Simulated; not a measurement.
**Zn2C (model cell, started as cuprite): phonon inputs changed**

Aim: a phonon run on Zn2C (model cell, started as cuprite) at the usual settings, then tests of other inputs against it.

Program: an electronic-structure code. Level of theory: DFT r2SCAN, scalar-relativistic, plane waves, PAW. Results are calculated unless marked as measured.

Most raw output is cut from this account.

The structure was built from a prototype and need not be the compound's stable phase.

## Step 1: The structure

The structure is cubic, space group Pn-3m (No. 224). The conventional cell has a = 4.450 Å, b = 4.450 Å, c = 4.450 Å, α = 90.00°, β = 90.00°, γ = 90.00°. C has 4 Zn at 1.93 Å nearest. Nearest to Zn lie 2 C at 1.93 Å. Farther neighbours are not listed.

Structure file:

```cif
data_structure
_symmetry_space_group_name_H-M 'Pn-3m:1'
_symmetry_Int_Tables_number 224
_cell_length_a 4.4505
_cell_length_b 4.4505
_cell_length_c 4.4505
_cell_angle_alpha 90.000
_cell_angle_beta 90.000
_cell_angle_gamma 90.000
_cell_volume 88.15
loop_
_atom_site_label
_atom_site_type_symbol
_atom_site_symmetry_multiplicity
_atom_site_Wyckoff_symbol
_atom_site_fract_x
_atom_site_fract_y
_atom_site_fract_z
_atom_site_occupancy
C1 C 2 a 0.00000 0.00000 0.00000 1
Zn1 Zn 4 b 0.25000 0.25000 0.25000 1
```

## Step 2: Response at finite wavevector

The cell comes from relaxations at this level that are not shown. Stability and thermal properties need the whole zone. Linear response on a 2×2×2 q mesh gives force constants as far as a supercell of that size would.

File input.yaml:

```yaml
crystal:
  lattice:
    - [4.4504730746, 0.0, 0.0]
    - [0.0, 4.4504730746, 0.0]
    - [0.0, 0.0, 4.4504730746]
  atoms:
    - { symbol: C, position: [0.0, 0.0, 0.0] }
    - { symbol: C, position: [0.5, 0.5, 0.5] }
    - { symbol: Zn, position: [0.25, 0.25, 0.25] }
    - { symbol: Zn, position: [0.75, 0.75, 0.25] }
    - { symbol: Zn, position: [0.75, 0.25, 0.75] }
    - { symbol: Zn, position: [0.25, 0.75, 0.75] }
kpoints:
  mp_grid: { grid: [6, 6, 6] }
hamiltonian:
  xc: r2scan
scf:
  occupations: { method: fixed }
output:
  eigenvalues: true
phonons:
  method: dfpt
  dielectric: true
  rigid_motions: translations
  qmesh: [2, 2, 2]
  temperatures: { t_max: 1000, t_step: 50 }
  qpath:
    path:
      - [[0.0, 0.0, 0.0], [0.0, 0.5, 0.0], [0.5, 0.5, 0.0], [0.0, 0.0, 0.0], [0.5, 0.5, 0.5], [0.0, 0.5, 0.0]]
      - [[0.5, 0.5, 0.5], [0.5, 0.5, 0.0]]
    npoints: 10
```

Started as:

```sh
$ dft run input.yaml --threads 8 --pin off --max-ram 14336MiB --backend cpu --events-out ev --progress --plain --runs-dir out
```

Run time: 4.6 min. Hardware: 8 threads of Arm Neoverse V1, shared host; peak memory 2.9 GiB.

Numbers from this step:

| Item | Value |
| --- | --- |
| gap on the k-mesh | 0.9731 eV |
| volume per atom | 14.69 Å³ |
| sum-rule residual before enforcement | 9.12e-4 eV/Å² |
| miss of the charge sum rule | 0.004690 e |
| estimated error of the dielectric tensor | 0.03488 |
| estimated error of the Born charges | 0.01420 e |
| lowest frequency on the path | 0 cm⁻¹ |
| point group | m-3m |
| highest frequency on the path or at a solved wavevector | 728 cm⁻¹ |
| mean frequency | 302.2 cm⁻¹ |
| Debye temperature (second moment) | 730 K |
| logarithmic mean frequency | 204.5 cm⁻¹ |
| highest optical mode at the zone centre (no LO-TO term) | 673.2 cm⁻¹ |
| lowest optical zone-centre mode | 84.41 cm⁻¹ |
| mean high-frequency dielectric constant | 9.903 |
| largest Born charge (third of the trace) | -2.742 e |

Frequencies (cm⁻¹) solved at each irreducible wavevector; negative means imaginary. Frequencies by wavevector, by row:

```
q in reciprocal lattice units  star  mode 1  mode 2  mode 3  mode 4  mode 16  mode 17  mode 18
                        0 0 0     1       0       0       0    84.4    673.2    673.2    673.2
                     0 0 -0.5     3    69.3    69.3    91.7    91.7    672.9    680.6    680.6
                  0 -0.5 -0.5     3    51.3    51.3    98.1    98.1    644.7    656.5    656.5
               -0.5 -0.5 -0.5     1    72.6    72.6    72.6    78.7    706.6    706.6    706.6
```

Symmetry leaves 4 wavevectors to solve. The lowest mode among them, the acoustic zeros apart, lies at q = (0, -0.5, -0.5) and is real, 51.3 cm⁻¹.

The log warns of the k mesh: “the force constants stand on the 6×6×6 k-mesh, whose period is 9.65 times the interband length at k = (0.0000, 0.0000, 0.0000), direct gap 1.400 eV, under 14: take them and everything formed from them as unconverged”.

## Step 3: Test: a typed displacement of 0.0005 Å

The change under test: a typed displacement of 0.0005 Å. A short step drowns in force noise and a long one picks up anharmonic terms. Against the base run the input also has finite displacements, to which this key belongs, in place of linear response, in the unit cell.

input.yaml, the sections that differ from step 2:

```yaml
phonons:
  method: fd
  dielectric: true
  rigid_motions: translations
  supercell: [1, 1, 1]
  amplitude: 0.0005
# crystal, kpoints, hamiltonian, scf, output: as in step 2
```

Run time: 50 s. Hardware: 8 threads; peak memory 1.5 GiB.

This step gave:

- sum-rule residual before enforcement: 9.17e-4 eV/Å²
- miss of the charge sum rule: 0.004681 e
- estimated error of the dielectric tensor: 0.03474

Without the LO-TO term. Patterns of degenerate modes are one choice out of their space. Modes at Γ, with each element's share of the kinetic energy:

```
mode  frequency (cm⁻¹)  symmetry  C %  Zn %
   1               0.0  acoustic    8    92
   2               0.0  acoustic    8    92
   3               0.0  acoustic    8    92
   4              84.4       T2u    0   100
   5              84.4       T2u    0   100
   6              84.4       T2u    0   100
   7             148.6       T1u   10    90
   8             148.6       T1u   10    90
   9             148.6       T1u   10    90
  10             169.3        Eu    0   100
  11             169.3        Eu    0   100
  12             332.9       A2u    0   100
  13             603.6       T2g  100     0
  14             603.6       T2g  100     0
  15             603.6       T2g  100     0
  16             673.2       T1u   82    18
  17             673.2       T1u   82    18
  18             673.2       T1u   82    18
```

Displacements in mode 4 (84.4 cm⁻¹), the largest set to 1:
```
C1   0.00  0.00  0.00
C2   0.00  0.00  0.00
Zn3  0.50  0.50 -1.00
Zn4  0.24  0.76  1.00
Zn5 -0.24 -0.50 -0.26
Zn6 -0.50 -0.76  0.26
```

Displacements in mode 7 (148.6 cm⁻¹), the largest set to 1:
```
C1   0.00  0.56 -0.99
C2   0.00  0.56 -0.99
Zn3 -0.28 -0.69  0.45
Zn4  1.00  0.59 -0.27
Zn5 -1.00  0.59 -0.27
Zn6  0.28 -0.69  0.45
```

With finite displacements and a typed displacement of 0.0005 Å in place of linear response, the modes at Γ move by less than 0.1 cm⁻¹.

## Step 4: Test: Raman by displacements

The change under test: Raman by displacements. Against the base run the input also has a cap on SCF iterations.

Edit input.yaml of step 3 so:

```diff
@@ -18,2 +18,3 @@
   occupations: { method: fixed }
+  max_iter: 60
 output:
@@ -25,2 +26,2 @@
   supercell: [1, 1, 1]
-  amplitude: 0.0005
+  raman: true
```

Wall time 0.01 s (8 threads); peak memory 0.19 GiB.

The program refused the input before any cycle.

The program's message: “Error: invalid value for `phonons.raman`: set with method: fd — Raman tensors are formed of the response to a field inside a basis, which finite displacements do not solve; remove raman or use method: …”

The fault put into the input: Raman tensors asked of finite displacements.

## Step 5: Summary of results

| Property | Result |
| --- | --- |
| highest optical mode at the zone centre (no LO-TO term), base | 673 cm⁻¹ |
| lowest optical zone-centre mode, base | 84.4 cm⁻¹ |
| highest optical mode at the zone centre (no LO-TO term), a typed displacement of 0.0005 Å | 673 cm⁻¹ |
| lowest optical zone-centre mode, a typed displacement of 0.0005 Å | 84.4 cm⁻¹ |

With finite displacements and a typed displacement of 0.0005 Å in place of linear response, the modes at Γ move by less than 0.1 cm⁻¹. With Raman by displacements the run was refused at the start: Raman tensors asked of finite displacements. With the field response the log warns that the k mesh is coarse for the force constants too, so the frequencies may not be converged. The q mesh stands for a supercell only 8.9 Å across, so branches between the solved wavevectors are rough. The program warns that the interpolation holds no quadrupole term, so branches close to Γ can be off in this crystal. The starting cell was built on a prototype and not taken from a measurement, so the phase need not exist. These are harmonic frequencies at zero temperature: anharmonic shifts, linewidths and thermal expansion are left out.

[Logs are printed without paths, hosts, clocks, repeated set-up lines and the standing remarks that a program may print on its own settings, such as how far it seeks lower states.]

[Hosts, paths, dates, database ids (printed as entryN), source tags and the programs' standing remarks are cut or masked in the printed files.]
